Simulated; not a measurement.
# How the conductance of TaC/ZnO/TaC changes with thickness, part 5 of 7

How fast does the current through TaC/ZnO/TaC fall with each added layer? Both electrodes are TaC rock salt(111); the barrier is ZnO wurtzite(0001) (whole bilayers). In the first transport cell, after relaxation, the nearest pair of electrode and barrier is C–O at 1.50 Å, along the normal, at the lower face and C–Zn at 2.05 Å, along the normal, at the upper one. All share a net of side 3.29 Å, which strains the lower electrode by +3.9 % and the barrier by +0.0 %, against typed lattice constants near PBE's. The first steps treat the bulk electrodes alone.

PBE DFT, plane waves, PAW files (the session's first sound run).

So far, transmission at the Fermi level (a spin, zone mean): step 4 (the open system: T(E)) 0.0208; step 5 (conductance, atomic planes in the barrier 4, gap between the electrodes 6.94 Å) 0.0199; step 6 (conductance on a fine mesh, 38 atoms) 0.0187. Also channels of the lower lead: step 4 1.42; step 6 1.37.

## 7. Conductance on a fine mesh, atomic planes in the barrier 12, gap between the electrodes 17.61 Å

Level of this step: PBE DFT, plane waves, PAW files; ballistic transmission by layer matching between semi-infinite leads.

System of this step: TaC/ZnO/TaC. The cell holds 42 atoms: 16 C, 14 Ta, 6 O and 6 Zn. Its edges and angles: a = 3.290 Å, b = 3.290 Å, c = 66.369 Å, α = 90.0°, β = 90.0°, γ = 120.0°. Regions: left electrode, 15 atoms (8 C and 7 Ta); barrier, 12 atoms (6 O and 6 Zn); right electrode, 15 atoms (8 C and 7 Ta). Vacuum lies along c.

Barrier layers are added or taken out in the middle, and the relaxed faces stay.

File input.yaml:

```yaml
crystal:
  lattice:
    - [3.29, 0.0, 0.0]
    - [-1.645, 2.8492235785, 0.0]
    - [0.0, 0.0, 66.3689030125]
  atoms:
    - { symbol: C, position: [0.66666667, 0.33333333, 0.1054710818] }
    - { symbol: Ta, position: [0.0, 0.0, 0.124409837] }
    - { symbol: C, position: [0.33333333, 0.66666667, 0.1433485921] }
    - { symbol: Ta, position: [0.66666667, 0.33333333, 0.1622873472] }
    - { symbol: C, position: [0.0, 0.0, 0.1812261024] }
    - { symbol: Ta, position: [0.33333333, 0.66666667, 0.2001648575] }
    - { symbol: C, position: [0.66666667, 0.33333333, 0.2191036126] }
    - { symbol: Ta, position: [0.0, 0.0, 0.2380423678] }
    - { symbol: C, position: [0.33333333, 0.66666667, 0.2569811229] }
    - { symbol: Ta, position: [0.66666667, 0.33333333, 0.275919878] }
    - { symbol: C, position: [0.0, 0.0, 0.2948586331] }
    - { symbol: Ta, position: [0.33333333, 0.66666667, 0.3137973883] }
    - { symbol: C, position: [0.66666667, 0.33333333, 0.3327361434] }
    - { symbol: Ta, position: [0.0, 0.0, 0.3516748985] }
    - { symbol: C, position: [0.33333333, 0.66666667, 0.3692468597] }
    - { symbol: O, position: [0.33333333, 0.66666667, 0.3919214118] }
    - { symbol: Zn, position: [0.66666667, 0.33333333, 0.4022734725] }
    - { symbol: O, position: [0.66666667, 0.33333333, 0.4317957699] }
    - { symbol: Zn, position: [0.33333333, 0.66666667, 0.4425251609] }
    - { symbol: O, position: [0.33333333, 0.66666667, 0.4720674478] }
    - { symbol: Zn, position: [0.66666667, 0.33333333, 0.4825771196] }
    - { symbol: O, position: [0.66666667, 0.33333333, 0.5121651384] }
    - { symbol: Zn, position: [0.33333333, 0.66666667, 0.5228945294] }
    - { symbol: O, position: [0.33333333, 0.66666667, 0.5524368163] }
    - { symbol: Zn, position: [0.66666667, 0.33333333, 0.5629464882] }
    - { symbol: O, position: [0.66666667, 0.33333333, 0.5925345069] }
    - { symbol: Zn, position: [0.33333333, 0.66666667, 0.6036293016] }
    - { symbol: C, position: [0.33333333, 0.66666667, 0.634565732] }
    - { symbol: Ta, position: [0.66666667, 0.33333333, 0.6483251015] }
    - { symbol: C, position: [0.0, 0.0, 0.6672638566] }
    - { symbol: Ta, position: [0.33333333, 0.66666667, 0.6862026117] }
    - { symbol: C, position: [0.66666667, 0.33333333, 0.7051413669] }
    - { symbol: Ta, position: [0.0, 0.0, 0.724080122] }
    - { symbol: C, position: [0.33333333, 0.66666667, 0.7430188771] }
    - { symbol: Ta, position: [0.66666667, 0.33333333, 0.7619576322] }
    - { symbol: C, position: [0.0, 0.0, 0.7808963874] }
    - { symbol: Ta, position: [0.33333333, 0.66666667, 0.7998351425] }
    - { symbol: C, position: [0.66666667, 0.33333333, 0.8187738976] }
    - { symbol: Ta, position: [0.0, 0.0, 0.8377126528] }
    - { symbol: C, position: [0.33333333, 0.66666667, 0.8566514079] }
    - { symbol: Ta, position: [0.66666667, 0.33333333, 0.875590163] }
    - { symbol: C, position: [0.0, 0.0, 0.8945289182] }
kpoints:
  mp_grid: { grid: [12, 12, 1] }
scf:
  occupations: { method: fermi_dirac, width: 0.1 }
  max_iter: 150
hamiltonian:
  xc: pbe
output:
  transmission:
    kmesh: [30, 30]
    e_range: [-0.26, 0.27]
    de: 0.0375
    leads: [[6, 8], [34, 36]]
```

Started as:

```console
$ dft run input.yaml --threads 4 --pin off --max-ram 12288MiB --backend cpu --events-out ev --progress --plain --runs-dir out
```

Numbers of over 12 decimals in the logs are rounded to 6 here.

Log:

```text
[...]
Crystal: 42 atoms, lattice volume = 622.138 Å³
Basis set: ecut = 420 eV, 12413 PW (Γ)
Bands: 219, of which v1, the nominal top of the filled ones, is band 177 counted from 1 (176 counted from 0)
Symmetry: 6 space group operations
[...]
k-points: 19 of 144 (time reversal used)
[...]
channels       : 1.373333e0 a spin
[...]
slowest decay  : 0.1664 /Å at (0.3333, 0.3333)
[...]
filled         : 9.6 meV under the level at which it is neutral
    channels       : 1.373333e0 a spin
[...]
slowest decay  : 0.1714 /Å at (0.3333, 0.3333)
  junction   : crystal 0 to crystal 1, 15.70 to 50.47 Å
    transmission   : 6.368639e-3 a spin
[...]
resistance     : 1.8625e-1 Ω µm² beyond half of each lead's own
[key lines of the parts left out:]
SCF converged after 10 iterations
Free energy (F): -166391.531652 eV
Fermi energy:    10.514687 eV
```

The job ended after 5.4 min (4 threads of Arm Neoverse V1, shared host; peak memory 3.8 GiB).

G = 5.3e12 S/m² (1/G = 0.187 Ω µm²), 0.36 times the step before of this kind. The largest error estimate is 100 %, from the leads' potential steps. In the worse lead the potential repeats within 97 meV, which the program flags as too much for a lead, so G carries that doubt.

## 8. Conductance, atomic planes in the barrier 16, gap between the electrodes 22.94 Å

System of this step: TaC/ZnO/TaC. The cell holds 46 atoms: 16 C, 14 Ta, 8 O and 8 Zn. Its edges and angles: a = 3.290 Å, b = 3.290 Å, c = 71.703 Å, α = 90.0°, β = 90.0°, γ = 120.0°. Regions: left electrode, 15 atoms (8 C and 7 Ta); barrier, 16 atoms (8 O and 8 Zn); right electrode, 15 atoms (8 C and 7 Ta). Vacuum lies along c.

Barrier layers are added or taken out in the middle, and the relaxed faces stay.

File input.yaml:

```yaml
crystal:
  lattice:
    - [3.29, 0.0, 0.0]
    - [-1.645, 2.8492235785, 0.0]
    - [0.0, 0.0, 71.7029298372]
  atoms:
    - { symbol: C, position: [0.66666667, 0.33333333, 0.0976250206] }
    - { symbol: Ta, position: [0.0, 0.0, 0.1151549096] }
    - { symbol: C, position: [0.33333333, 0.66666667, 0.1326847986] }
    - { symbol: Ta, position: [0.66666667, 0.33333333, 0.1502146876] }
    - { symbol: C, position: [0.0, 0.0, 0.1677445767] }
    - { symbol: Ta, position: [0.33333333, 0.66666667, 0.1852744657] }
    - { symbol: C, position: [0.66666667, 0.33333333, 0.2028043547] }
    - { symbol: Ta, position: [0.0, 0.0, 0.2203342437] }
    - { symbol: C, position: [0.33333333, 0.66666667, 0.2378641327] }
    - { symbol: Ta, position: [0.66666667, 0.33333333, 0.2553940218] }
    - { symbol: C, position: [0.0, 0.0, 0.2729239108] }
    - { symbol: Ta, position: [0.33333333, 0.66666667, 0.2904537998] }
    - { symbol: C, position: [0.66666667, 0.33333333, 0.3079836888] }
    - { symbol: Ta, position: [0.0, 0.0, 0.3255135778] }
    - { symbol: C, position: [0.33333333, 0.66666667, 0.3417783495] }
    - { symbol: O, position: [0.33333333, 0.66666667, 0.3627661273] }
    - { symbol: Zn, position: [0.66666667, 0.33333333, 0.3723480915] }
    - { symbol: O, position: [0.66666667, 0.33333333, 0.3996742063] }
    - { symbol: Zn, position: [0.33333333, 0.66666667, 0.409605431] }
    - { symbol: O, position: [0.33333333, 0.66666667, 0.4369500483] }
    - { symbol: Zn, position: [0.66666667, 0.33333333, 0.446677899] }
    - { symbol: O, position: [0.66666667, 0.33333333, 0.4740648461] }
    - { symbol: Zn, position: [0.33333333, 0.66666667, 0.4839960708] }
    - { symbol: O, position: [0.33333333, 0.66666667, 0.5113406881] }
    - { symbol: Zn, position: [0.66666667, 0.33333333, 0.5210685388] }
    - { symbol: O, position: [0.66666667, 0.33333333, 0.5484554858] }
    - { symbol: Zn, position: [0.33333333, 0.66666667, 0.5583867106] }
    - { symbol: O, position: [0.33333333, 0.66666667, 0.5857313279] }
    - { symbol: Zn, position: [0.66666667, 0.33333333, 0.5954591785] }
    - { symbol: O, position: [0.66666667, 0.33333333, 0.6228461256] }
    - { symbol: Zn, position: [0.33333333, 0.66666667, 0.6331155715] }
    - { symbol: C, position: [0.33333333, 0.66666667, 0.661750621] }
    - { symbol: Ta, position: [0.66666667, 0.33333333, 0.6744864222] }
    - { symbol: C, position: [0.0, 0.0, 0.6920163112] }
    - { symbol: Ta, position: [0.33333333, 0.66666667, 0.7095462002] }
    - { symbol: C, position: [0.66666667, 0.33333333, 0.7270760892] }
    - { symbol: Ta, position: [0.0, 0.0, 0.7446059782] }
    - { symbol: C, position: [0.33333333, 0.66666667, 0.7621358673] }
    - { symbol: Ta, position: [0.66666667, 0.33333333, 0.7796657563] }
    - { symbol: C, position: [0.0, 0.0, 0.7971956453] }
    - { symbol: Ta, position: [0.33333333, 0.66666667, 0.8147255343] }
    - { symbol: C, position: [0.66666667, 0.33333333, 0.8322554233] }
    - { symbol: Ta, position: [0.0, 0.0, 0.8497853124] }
    - { symbol: C, position: [0.33333333, 0.66666667, 0.8673152014] }
    - { symbol: Ta, position: [0.66666667, 0.33333333, 0.8848450904] }
    - { symbol: C, position: [0.0, 0.0, 0.9023749794] }
kpoints:
  mp_grid: { grid: [12, 12, 1] }
scf:
  occupations: { method: fermi_dirac, width: 0.1 }
  max_iter: 150
hamiltonian:
  xc: pbe
output:
  transmission:
    kmesh: [30, 30]
    e_range: [-0.26, 0.27]
    de: 0.0375
    leads: [[6, 8], [38, 40]]
```

Log:

```text
[...]
Crystal: 46 atoms, lattice volume = 672.139 Å³
Basis set: ecut = 420 eV, 13391 PW (Γ)
Bands: 241, of which v1, the nominal top of the filled ones, is band 195 counted from 1 (194 counted from 0)
Symmetry: 6 space group operations
[...]
k-points: 19 of 144 (time reversal used)
[...]
channels       : 1.373333e0 a spin
[...]
slowest decay  : 0.1664 /Å at (0.3333, 0.3333)
[...]
filled         : 9.6 meV under the level at which it is neutral
    channels       : 1.373333e0 a spin
[...]
slowest decay  : 0.1714 /Å at (0.3333, 0.3333)
  junction   : crystal 0 to crystal 1, 15.70 to 55.81 Å
    transmission   : 1.834786e-3 a spin
[...]
resistance     : 6.4187e-1 Ω µm² beyond half of each lead's own
[key lines of the parts left out:]
SCF converged after 11 iterations
Free energy (F): -174165.201629 eV
Fermi energy:    10.286454 eV
```

Wall time 6.4 min (4 threads); peak memory 4.5 GiB; 25 min of CPU time.

One spin. Transmission, zone mean against energy, zero at the Fermi level:

```
energy (eV)  transmission, zone mean
     -0.260                  0.00144
     -0.223                  0.00126
     -0.185                   7.1e-4
     -0.147                  0.00171
     -0.110                  0.00224
     -0.072                  0.00189
     -0.035                  0.00170
      0.003                  0.00183
      0.040                  0.00202
      0.077                  0.00222
      0.115                  0.00235
      0.152                  0.00246
      0.190                  0.00285
      0.228                  0.00356
      0.265                  0.00474
```

G = 1.6e12 S/m² (1/G = 0.643 Ω µm²), 0.29 times the step before of this kind. The largest error estimate is 89 %, from the leads' potential steps. In the worse lead the potential repeats within 97 meV, which the program flags as too much for a lead, so G carries that doubt.

## 9. Comparing the runs

Times are for 4 threads of Arm Neoverse V1, shared host. The series side by side:

```
no.  gap between the electrodes (Å)  junction conductance (S/m²)  resistance-area product beyond the leads (Ω um²)     time  memory (GiB)
  1                            6.94                      1.60e13                                           0.06166  3.5 min           2.7
  2                           12.27                      1.49e13                                           0.06616  4.6 min           3.2
  3                           17.61                      5.34e12                                            0.1862  5.4 min           3.8
  4                           22.94                      1.56e12                                            0.6419  6.4 min           4.5
```

The runs together. The transmission, zone mean by energy, zero at the Fermi level:

```
energy (eV)     6.94    12.27    17.61    22.94
     -0.260  0.00861  0.00175  0.00164  0.00144
     -0.223  0.00881  0.00249  0.00404  0.00126
     -0.185  0.00963  0.00458  0.00305   7.1e-4
     -0.147   0.0112   0.0101  0.00394  0.00171
     -0.110   0.0127   0.0105  0.00657  0.00224
     -0.072   0.0151   0.0128  0.00670  0.00189
     -0.035   0.0178   0.0161  0.00644  0.00170
      0.003   0.0199   0.0187  0.00637  0.00183
      0.040   0.0211   0.0206  0.00665  0.00202
      0.077   0.0221   0.0208  0.00658  0.00222
      0.115   0.0241   0.0224  0.00638  0.00235
      0.152   0.0268   0.0232  0.00595  0.00246
      0.190   0.0313   0.0250  0.00635  0.00285
      0.228   0.0355   0.0267  0.00698  0.00356
      0.265   0.0384   0.0268  0.00714  0.00474
```

## 10. Decay with thickness

This step: Fit of the logarithm of the conductance against the barrier's thickness, from PBE DFT, plane waves, PAW files.

No new run: the logarithm is fitted against the thickness.

This step gave:

| Item | Value |
| --- | --- |
| decay constant of the conductance | 0.15 Å⁻¹ |
| r.m.s. misfit of ln G | 0.3 |

From the end points alone, β = ln(1.6e+13 / 1.56e+12) / 16.00 Å = 2.33 / 16.00 Å = 0.15 Å⁻¹. One end point carries an error estimate of 89 %; a factor of 1.9 on it would move β by 0.04 Å⁻¹.

[end of part 5 of 7]

[Logs are printed without paths, hosts, clocks, repeated set-up lines and the standing remarks that a program may print on its own settings, such as how far it seeks lower states.]

[Hosts, paths, dates, database ids (printed as entryN), source tags and the programs' standing remarks are cut or masked in the printed files.]
